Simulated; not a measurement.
# A ladder of settings on the unslipped end of a generalised stacking fault on (111) of Pb (72 atoms)

One fixed geometry of the unslipped end of a generalised stacking fault on (111) of Pb (72 atoms) is solved on a ladder of settings. A setting counts as converged where the r.m.s. difference of forces stays under 1 % of the r.m.s. force.

Main program and level: unnamed code; Kohn-Sham DFT, PBE, PAW (set soft_2), plane waves.

**1. The structure**

The cell holds 72 atoms: 72 Pb. Cell: a = 10.501 Å, b = 12.125 Å, c = 17.247 Å, α = 90.0°, β = 90.0°, γ = 90.0°. It derives from Pb (fcc). Fcc Pb (a = 4.95 Å), cell with z along [111], 3 x 2 x 2 periods; the third cell vector is tilted by 0.000 of 1/2[1-10] and lengthened by 0.1 Å, so the stacking has no slip; displaced by a Gaussian of 0.01 Å.

What the set-up can't give: The host structure and its lattice constant were typed by rule, without a check against the phase diagram. No spin–orbit coupling is included, so levels derived from the heavy atoms are approximate.

**2. Plane-wave single point**

The first run fixes the reference, at a cutoff of 420 eV.

Input file input.yaml:

```yaml
crystal:
  lattice:
    - [10.50054, 0.0, 0.0]
    - [0.0, 12.12497, 0.0]
    - [0.0, 0.0, 17.2473]
  atoms:
    - { symbol: Pb, position: [0.83472, 0.74951, 0.99297] }
    - { symbol: Pb, position: [0.83436, 0.91538, 0.16576] }
    - { symbol: Pb, position: [0.49805, 0.74948, 0.99288] }
    - { symbol: Pb, position: [0.50067, 0.91666, 0.16512] }
    - { symbol: Pb, position: [0.66841, 0.50147, 0.99351] }
    - { symbol: Pb, position: [0.66733, 0.66583, 0.16485] }
    - { symbol: Pb, position: [0.66673, 0.83352, 0.3308] }
    - { symbol: Pb, position: [0.83229, 0.25174, 0.99383] }
    - { symbol: Pb, position: [0.83278, 0.41682, 0.1657] }
    - { symbol: Pb, position: [0.83124, 0.5832, 0.33065] }
    - { symbol: Pb, position: [0.83378, 0.75017, 0.49676] }
    - { symbol: Pb, position: [0.83319, 0.91655, 0.66223] }
    - { symbol: Pb, position: [0.16808, 0.74949, 0.99347] }
    - { symbol: Pb, position: [0.16641, 0.9169, 0.16508] }
    - { symbol: Pb, position: [0.33461, 0.50031, 0.99345] }
    - { symbol: Pb, position: [0.33326, 0.66741, 0.16534] }
    - { symbol: Pb, position: [0.33385, 0.83451, 0.33101] }
    - { symbol: Pb, position: [0.50025, 0.24992, 0.99273] }
    - { symbol: Pb, position: [0.49887, 0.41675, 0.16584] }
    - { symbol: Pb, position: [0.50031, 0.58369, 0.33163] }
    - { symbol: Pb, position: [0.50028, 0.75173, 0.4964] }
    - { symbol: Pb, position: [0.50049, 0.91603, 0.66107] }
    - { symbol: Pb, position: [0.66759, 0.99964, 0.99363] }
    - { symbol: Pb, position: [0.66691, 0.16563, 0.16516] }
    - { symbol: Pb, position: [0.66616, 0.33348, 0.33046] }
    - { symbol: Pb, position: [0.66712, 0.5014, 0.49684] }
    - { symbol: Pb, position: [0.66607, 0.66599, 0.66105] }
    - { symbol: Pb, position: [0.66619, 0.83367, 0.8277] }
    - { symbol: Pb, position: [0.83292, 0.08457, 0.33095] }
    - { symbol: Pb, position: [0.83305, 0.25021, 0.49598] }
    - { symbol: Pb, position: [0.83252, 0.41666, 0.66266] }
    - { symbol: Pb, position: [0.83322, 0.58271, 0.8285] }
    - { symbol: Pb, position: [0.99927, 0.50053, 0.99321] }
    - { symbol: Pb, position: [0.99984, 0.66625, 0.16616] }
    - { symbol: Pb, position: [0.00061, 0.83248, 0.3315] }
    - { symbol: Pb, position: [0.16714, 0.25202, 0.99269] }
    - { symbol: Pb, position: [0.16728, 0.41504, 0.16474] }
    - { symbol: Pb, position: [0.16825, 0.58327, 0.33136] }
    - { symbol: Pb, position: [0.167, 0.75087, 0.4976] }
    - { symbol: Pb, position: [0.16644, 0.9175, 0.66147] }
    - { symbol: Pb, position: [0.33494, 0.99984, 0.99352] }
    - { symbol: Pb, position: [0.33319, 0.1666, 0.16572] }
    - { symbol: Pb, position: [0.33237, 0.33428, 0.33001] }
    - { symbol: Pb, position: [0.33385, 0.49871, 0.49666] }
    - { symbol: Pb, position: [0.33426, 0.66633, 0.66319] }
    - { symbol: Pb, position: [0.33218, 0.83439, 0.82767] }
    - { symbol: Pb, position: [0.50075, 0.08276, 0.33067] }
    - { symbol: Pb, position: [0.49745, 0.25028, 0.49741] }
    - { symbol: Pb, position: [0.49927, 0.4175, 0.66226] }
    - { symbol: Pb, position: [0.50061, 0.58416, 0.82831] }
    - { symbol: Pb, position: [0.66586, 0.99996, 0.4958] }
    - { symbol: Pb, position: [0.66622, 0.1682, 0.66185] }
    - { symbol: Pb, position: [0.66639, 0.33269, 0.82817] }
    - { symbol: Pb, position: [0.83216, 0.08321, 0.82789] }
    - { symbol: Pb, position: [0.00093, 0.00072, 0.99326] }
    - { symbol: Pb, position: [0.99896, 0.16598, 0.16447] }
    - { symbol: Pb, position: [0.99937, 0.33265, 0.33075] }
    - { symbol: Pb, position: [0.99875, 0.5006, 0.49609] }
    - { symbol: Pb, position: [0.00016, 0.66641, 0.66113] }
    - { symbol: Pb, position: [0.00098, 0.83376, 0.82737] }
    - { symbol: Pb, position: [0.1663, 0.08289, 0.33112] }
    - { symbol: Pb, position: [0.1667, 0.24865, 0.4983] }
    - { symbol: Pb, position: [0.16631, 0.41816, 0.66206] }
    - { symbol: Pb, position: [0.16615, 0.58336, 0.8274] }
    - { symbol: Pb, position: [0.33338, 0.00029, 0.49639] }
    - { symbol: Pb, position: [0.3354, 0.16552, 0.6628] }
    - { symbol: Pb, position: [0.33266, 0.33289, 0.82793] }
    - { symbol: Pb, position: [0.49937, 0.08249, 0.82779] }
    - { symbol: Pb, position: [4.0e-05, 0.00015, 0.49743] }
    - { symbol: Pb, position: [0.99979, 0.16688, 0.66076] }
    - { symbol: Pb, position: [0.00071, 0.33389, 0.82808] }
    - { symbol: Pb, position: [0.16636, 0.08226, 0.82767] }
kpoints:
  mp_grid: { grid: [2, 2, 1] }
hamiltonian:
  xc: pbe
scf:
  occupations: { method: cold, width: 0.15 }
output:
  forces: true
  stress: true
  populations: intrinsic
  dos:
    method: { smearing: { sigma: 0.08 } }
    de: 0.1
    projected: { site_lists: { Pb: [Pb] } }
  eigenvalues: true
  write_density: true
  write_potential: true
  volumetric_format: npy
  elf: true
```

The run is started by

```sh
$ dft run input.yaml --threads 8 --pin off --max-ram 15872MiB --backend cpu --events-out ev --progress --plain --runs-dir out
```

Numbers of over 12 decimals in the logs are rounded to 6 here.

The program printed:

```text
Engine: dft, x86_64-unknown-linux-gnu
Pseudopotentials: kind: paw
Pseudopotential: Pb, paw, valence charge 14, recommended cutoff 420 eV (normal), Pb.paw
[... 5 lines on functional and potentials left out ...]
Crystal: 72 atoms, lattice volume = 2195.904 Å³
Basis set: ecut = 420 eV, 42983 PW (Γ), exchange–correlation on 144×180×240 points (8 copies of the dense FFT grid, shifted against one another)
Bands: 605, of which v1, the nominal top of the filled ones, is band 504 counted from 1 (503 counted from 0)
Symmetry: 1 space group operations
Space group: P1 (ITA 1), of the structure as read, at distance tolerance 1.3e-4 Å
k-points: 4
[... 3 lines on functional and potentials left out ...]
Initial density: superposition of atomic densities (neutral atoms: chi_scale 0, normalization atom), corrected by the library's trained network
Initial wavefunctions: pseudopotential atomic-orbital guess
Functional: x = pbe(κ = 0.804, μ = 0.219515), c = pbe(β = 0.066725)
SCF iter   1: F=—  HF=-857260.485975 eV  |F-HF|=—  |Δ(HF+E_count)|=         —  Δρ=1.11e-3  dr2=5.67e-2  ethr=1.77e-3  ⟨swp⟩=7.5  Hψ=10265  notcnv=0
preconditioner: auto → Kerker (q_TF=auto, 2.396 Å⁻¹)  [metal: Δε(μ)=0.038 eV  Ē_g=15.847 eV  σ=0.150 eV  W_gap=0.16  n_scr=496 (ndim 8)  ℏωp=25.2 eV  f_vac=0.000  D(μ)=56.56/eV (n_scr^D=368)]
SCF iter   2: F=—  HF=-857260.509584 eV  |F-HF|=—  |Δ(HF+E_count)|=   2.36e-2  S|Δr|=    0.00e0  Δρ=7.76e-4  dr2=2.41e-2  ethr=5.63e-6  ⟨swp⟩=2.0  Hψ=4535  notcnv=0
SCF iter   3: F=—  HF=-857260.506670 eV  |F-HF|=—  |Δ(HF+E_count)|=   2.91e-3  S|Δr|=    0.00e0  Δρ=1.63e-4  dr2=7.63e-4  ethr=2.39e-6  ⟨swp⟩=2.0  Hψ=2505  notcnv=0
SCF iter   4: F=—  HF=-857260.506730 eV  |F-HF|=—  |Δ(HF+E_count)|=   5.93e-5  S|Δr|=    0.00e0  Δρ=8.92e-5  dr2=2.68e-4  ethr=7.57e-8  ⟨swp⟩=2.0  Hψ=2553  notcnv=0
SCF iter   5: F=—  HF=-857260.506719 eV  |F-HF|=—  |Δ(HF+E_count)|=   1.10e-5  S|Δr|=    0.00e0  Δρ=1.10e-5  dr2=4.23e-6  ethr=2.66e-8  ⟨swp⟩=2.0  Hψ=2697  notcnv=0
SCF iter   6: F=—  HF=-857260.508011 eV  |F-HF|=—  |Δ(HF+E_count)|=   1.29e-3  S|Δr|=    0.00e0  Δρ=6.58e-6  dr2=1.17e-6  ethr=4.20e-10  ⟨swp⟩=2.0  Hψ=4176  notcnv=0
SCF iter   7: F=—  HF=-857260.508011 eV  |F-HF|=—  |Δ(HF+E_count)|=   1.09e-8  S|Δr|=    0.00e0  Δρ=1.53e-6  dr2=1.23e-7  ethr=1.16e-10  ⟨swp⟩=3.0  Hψ=4436  notcnv=0
SCF iter   8: F=-857260.508011 eV  HF=-857260.508011 eV  |F-HF|=4.89e-9  |Δ(HF+E_count)|=   1.16e-9  S|Δr|=    0.00e0  Δρ=6.30e-7  dr2=1.06e-8  ethr=9.92e-12  ⟨swp⟩=14.5  Hψ=17919  notcnv=0
SCF 1 converged in 8 iterations: F = -857260.508011 eV  dr2 = 1.06e-8
  greatest PAW one-centre occupation: 0.978 electrons in one spin orbital (limit 2), on the Pb atom at site 15 (counted from 0), in its partial waves of l = 2
SCF converged after 8 iterations
Stability not checked: this state was not tested for a lower state beside it, because cold or Methfessel-Paxton smearing, or corrected tetrahedra, fill the levels in a way that the test cannot read (fill_not_monotonic; see scf.lower_state_search)
Free energy (F): -857260.508011 eV
Harris-Foulkes:  -857260.508011 eV  (|F-HF|=4.89e-9)
Internal energy: -857260.418356 eV  (E = F + TS)
E sigma→0 (E₀):  -857260.478126 eV
Entropy (-TS):   -0.089655 eV (-1.245 meV/atom)
Fermi energy:    11.017031 eV
Step filling:    the computed levels leave a gap of 0.0132 eV = 0.1 smearing widths at the electron count; against every level under it full and every level over it empty, smearing changes F+E_penalty+E_count by +29.385 meV and its σ→0 estimate by +59.270 meV
--- Per-component energies (eV) ---
  E_band       = -2720.269482
  E_kinetic    = 20813.966411
  E_local      = -73459.175697  (includes V_loc(G=0)·N_el)
  E_nonlocal   = 25164.954363
  E_hartree    = 29198.677330
  E_xc         = -15907.401003
  E_vxc        = -9553.922824  (∫ρ·V_xc dr)
  E_paw        = -749189.170364  (= ΣΔE_a)
  E_vpaw       = -24083.432216  (= ΣTr[D̂ρ^β])
  E_aug_tail   = 0.003549  (compensation charges beyond the density's cutoff)
  E_ewald      = -93882.272945
  E_smearing   = -0.089655  (= −TS)
  E_closure    = 0.000000  (closes the sum)
  Σ components = -857260.508011   (vs F -857260.508011, Δ=0.00e0)
--- Forces (eV/Å), atoms counted from 1 ---
  atom   1  Pb    -0.01595618     0.04465074     0.10573028
  atom   2  Pb    -0.00391744     0.00188587    -0.11183114
  atom   3  Pb     0.05411429     0.01542146     0.11364118
  atom   4  Pb    -0.00037632    -0.00300538    -0.09798369
  atom   5  Pb    -0.04888413    -0.02325585     0.10758833
  atom   6  Pb    -0.02751225     0.01601198    -0.09809384
  atom   7  Pb     0.00066216    -0.00111501    -0.00418940
  atom   8  Pb     0.01184145    -0.03277221     0.09669068
  atom   9  Pb     0.00915272    -0.01539990    -0.11391660
  atom  10  Pb     0.05041881    -0.01290045     0.00987603
  atom  11  Pb    -0.00899525     0.00266514    -0.06724241
  atom  12  Pb    -0.02008855     0.02113477     0.04351867
  atom  13  Pb    -0.04376401     0.01062800     0.10631846
  atom  14  Pb     0.00512688    -0.00668158    -0.09315303
[...]
atom  71  Pb    -0.02078570    -0.01035011    -0.01852003
  atom  72  Pb    -0.01006831     0.03600265     0.00393890
  max |Σ_I F_I| component: 6.45e-7 eV/Å
--- Stress (GPa, compression-positive) ---
        2.389418      -0.000423      -0.001994
       -0.000423       1.516141       0.132115
       -0.001994       0.132115       3.458314
  P = ⅓ Tr σ = 2.4546 GPa (24.546 kbar)
--- Band table (eV) ---
  k-point 0: bands = ["-6.3504", "-6.3137", "-6.3136", "-6.3132", [... 589 levels ...], "14.7283", "14.7357", "14.7861", "14.7947", "14.8767", "14.8821", "14.9733", "14.9790", "15.0434", "15.0527", "15.0967", "15.1069"]
[...]
--- intrinsic populations: 72 sites ---
  site symbol       q [e]
     0     Pb     13.9985
     1     Pb     13.9971
     2     Pb     13.9996
[...]
71     Pb     14.0016
  spilling = 0.000000 (of n_electrons = 1008.000000)
```

Elapsed: 87 s, on 8 threads of Intel Xeon Platinum 8488C (Sapphire Rapids), shared host; peak memory 12 GiB.

Reading the cycles: dr2 is the Hartree energy of the density residual (eV), the measure of convergence; HF is the Harris–Foulkes estimate of the energy, which meets the free energy F at convergence.

The program notes that it cut back its work space to fit the memory limit.

Read from the output:

```
free energy                             : -857260.5080 eV
free energy per atom                    : -11906.3959 eV/atom
SCF cycles                              : 8
pressure                                : 2.455 GPa
r.m.s. force component                  : 0.04695 eV/Å
longest force                           : 0.1409 eV/Å
Fermi energy                            : 11.02 eV
levels partly filled by over 2 per cent : 33
```

The r.m.s. force component of 0.047 eV/Å and the pressure of 2.5 GPa set the scale for the differences below.

**3. Support functions low**

The cell is solved in localised support functions. The level low gives here a grid of 48×54×90 points and a radius of 4.66 Å.

This step: Kohn-Sham DFT, PBE, PAW (set soft_2), localised support functions (low).

input.yaml, the sections that differ from step 2:

```yaml
scf:
  occupations: { method: cold, width: 0.15 }
  eigensolver: { kind: { support_functions: { accuracy: low } } }
  mixing: { beta: 0.4 }
  max_iter: 150
output:
  forces: true
  stress: true
# crystal, kpoints, hamiltonian: as in step 2
```

The program printed:

```text
Warning: scf.eigensolver.kind.support_functions: disabling space-group detection — the functions' gradient is summed over unrotated k-points, so no spatial operation reduces the k-mesh or symmetrises the density; time reversal is kept, so that k and −k are solved as one point where they differ and the mesh holds both, and exact exchange and, on two spinor components, a DFT+U term hold to it where the run has them: [...]
settings of this run that can trade accuracy for cost: scf.eigensolver.kind.support_functions; scf.eigensolver.kind.support_functions.accuracy: low [...]
[...]
Crystal: 72 atoms, lattice volume = 2195.904 Å³
Basis set: ecut = 420 eV, 42983 PW (Γ), exchange–correlation on 144×180×240 points (8 copies of the dense FFT grid, shifted against one another)
Bands: 605, of which v1, the nominal top of the filled ones, is band 504 counted from 1 (503 counted from 0)
Symmetry: 1 space group operations
k-points: 4
[...]
Eigensolver: Support functions (low, 48×54×90 points, laid for a spacing of at most 0.228497 Å, radius 4.664323 Å, 1 species' potentials softened for the grid, 1 wholly corrected for its errors in the mean over positions, 1 with the egg-box correction, energy correction by stochastic trace)
[...]
SCF iter   1: F=—  HF=-857083.208249 eV  |F-HF|=—  |Δ(HF+E_count)|=         —  Δρ=1.21e-2  dr2=2.86e0  ethr=1.00e-1
[...]
SCF iter  13: F=—  HF=-857260.440937 eV  |F-HF|=—  |Δ(HF+E_count)|=   8.44e-3  S|Δr|=    0.00e0  Δρ=3.06e-5  dr2=2.08e-5  ethr=5.85e-10  κ⁻¹=2.2e-6(r=7)
SCF iter  14: F=-857260.448009 eV  HF=-857260.448009 eV  |F-HF|=8.16e-7  |Δ(HF+E_count)|=   7.07e-3  S|Δr|=    0.00e0  Δρ=8.76e-6  dr2=2.12e-6  ethr=5.85e-10
SCF 1 converged in 14 iterations: F = -857260.580728 eV  dr2 = 2.12e-6
[...]
SCF converged after 14 iterations
[...]
Free energy (F): -857260.580728 eV
[...]
Internal energy: -857260.496097 eV  (E = F + TS)
E sigma→0 (E₀):  -857260.552518 eV
Entropy (-TS):   -0.084632 eV (-1.175 meV/atom)
Fermi energy:    11.018643 eV
[...]
Σ components = -857260.580728   (vs F -857260.580728, Δ=0.00e0)
--- Forces (eV/Å), atoms counted from 1 ---
  atom   1  Pb    -0.01591863     0.04440474     0.10489921
  atom   2  Pb    -0.00306134     0.00235093    -0.10973864
  atom   3  Pb     0.05453887     0.01526885     0.11232660
  atom   4  Pb    -0.00031688    -0.00374333    -0.09731260
[...]
atom  72  Pb    -0.01067033     0.03574393     0.00382928
  max |Σ_I F_I| component: 6.00e-3 eV/Å
--- Stress (GPa, compression-positive) ---
        2.416552      -0.001011      -0.002074
       -0.001011       1.547112       0.131330
       -0.002074       0.131330       3.482368
  P = ⅓ Tr σ = 2.4820 GPa (24.820 kbar)
--- Band table (eV) ---
[...]
guard bands above this table: 85 of the run's 605 bands (output.publish_guard_bands: true publishes all)
[...]
```

Wall time 76 s (8 threads); peak memory 3.7 GiB; 9.8 min of CPU time.

The program notes that the band table was not solved further than the SCF left it and it switched symmetry off.

Keys that differ from the reference: support_functions.accuracy = "low", scf.max_iter = 150 and scf.mixing.beta = 0.4.

Forces differ from the reference by 0.65 meV/Å r.m.s., 1.4 % of their size, over a tolerance of 1 %; the energy by -1.0 meV/atom and the pressure by +0.027 GPa.

**4. Cutoff 200 eV**

The basis is cut, and this run measures the price in accuracy. It goes from 420 to 200 eV.

This step: Kohn-Sham DFT, PBE, PAW (set soft_2), plane waves.

input.yaml, the sections that differ from step 3:

```yaml
scf:
  occupations: { method: cold, width: 0.15 }
output:
  forces: true
  stress: true
  populations: true
  dos:
    method: { smearing: { sigma: 0.1 } }
    de: 0.1
    projected: { site_lists: { Pb: [Pb] } }
  eigenvalues: true
basis:
  ecutwfc: "200 eV"
# crystal, kpoints, hamiltonian: as in step 3
```

The program printed:

```text
Warning: basis.ecutwfc = 200 eV is below the records' recommended 420 eV, and the density's cutoff is lower with it unless basis.ecutrho_ratio is high enough to keep the records' density cutoff: compare with a run at a higher cutoff
[...]
Crystal: 72 atoms, lattice volume = 2195.904 Å³
Basis set: ecut = 200 eV, 14081 PW (Γ), exchange–correlation on 100×120×160 points (8 copies of the dense FFT grid, shifted against one another)
Bands: 605, of which v1, the nominal top of the filled ones, is band 504 counted from 1 (503 counted from 0)
Symmetry: 1 space group operations
[...]
k-points: 4
[...]
SCF iter   1: F=—  HF=-856901.180614 eV  |F-HF|=—  |Δ(HF+E_count)|=         —  Δρ=6.91e-2  dr2=5.39e1  ethr=1.77e-3  ⟨swp⟩=7.0  Hψ=9552  notcnv=0
[...]
SCF iter   8: F=-856878.331156 eV  HF=-856878.331156 eV  |F-HF|=1.13e-8  |Δ(HF+E_count)|=   9.88e-8  S|Δr|=    0.00e0  Δρ=1.05e-6  dr2=4.60e-8  ethr=9.92e-12  ⟨swp⟩=11.8  Hψ=13069  notcnv=0
SCF 1 converged in 8 iterations: F = -856878.331156 eV  dr2 = 4.60e-8
[...]
SCF converged after 8 iterations
[...]
Free energy (F): -856878.331156 eV
[...]
Internal energy: -856878.105388 eV  (E = F + TS)
E sigma→0 (E₀):  -856878.255900 eV
Entropy (-TS):   -0.225767 eV (-3.136 meV/atom)
Fermi energy:    11.196325 eV
[...]
--- Forces (eV/Å), atoms counted from 1 ---
  atom   1  Pb    -0.01933970     0.06317236     0.17150160
  atom   2  Pb    -0.00642931    -0.00207520    -0.17681848
  atom   3  Pb     0.08458696     0.02464801     0.18506387
  atom   4  Pb    -0.00229105    -0.01491595    -0.16332147
  atom   5  Pb    -0.07681980    -0.02663187     0.17796212
  atom   6  Pb    -0.04112501     0.02345719    -0.15733455
  atom   7  Pb     0.01460132    -0.00449095     0.02708294
  atom   8  Pb     0.01910648    -0.04101168     0.15265777
  atom   9  Pb     0.01178166    -0.02166315    -0.18416440
  atom  10  Pb     0.06783966    -0.00641754     0.05689708
  atom  11  Pb    -0.01398174     0.01356892    -0.08156453
  atom  12  Pb    -0.02897862     0.02259072     0.03976411
  atom  13  Pb    -0.06210927     0.01319320     0.16745272
  atom  14  Pb     0.01707675    -0.01184927    -0.15269803
[...]
atom  71  Pb    -0.03321557    -0.03119634    -0.07773105
  atom  72  Pb    -0.01490516     0.05039069    -0.04117330
  max |Σ_I F_I| component: 5.19e-5 eV/Å
--- Stress (GPa, compression-positive) ---
        2.444870      -0.000252       0.000572
       -0.000252       2.163362      -0.047512
        0.000572      -0.047512       3.215489
  P = ⅓ Tr σ = 2.6079 GPa (26.079 kbar)
--- Band table (eV) ---
[...]
--- Löwdin populations: 72 sites ---
  site symbol       q [e]
     0     Pb     13.9542
     1     Pb     13.9526
     2     Pb     13.9554
[...]
71     Pb     13.9571
  spilling = 0.003201 (of n_electrons = 1008.000000)
```

Wall time 33 s (8 threads); peak memory 7.9 GiB; 4.2 min of CPU time.

The program notes that the cutoff lies under the one recommended for these potentials.

Forces differ from the reference by 29 meV/Å r.m.s., 63 % of their size, far over a tolerance of 1 %; the energy by +5308 meV/atom and the pressure by +0.15 GPa. The setting is coarser than the default on purpose.

[end of part 1 of 3]

[Logs are printed without paths, hosts, clocks, repeated set-up lines and the standing remarks that a program may print on its own settings, such as how far it seeks lower states.]

[Hosts, paths, dates, database ids (printed as entryN), source tags and the programs' standing remarks are cut or masked in the printed files.]
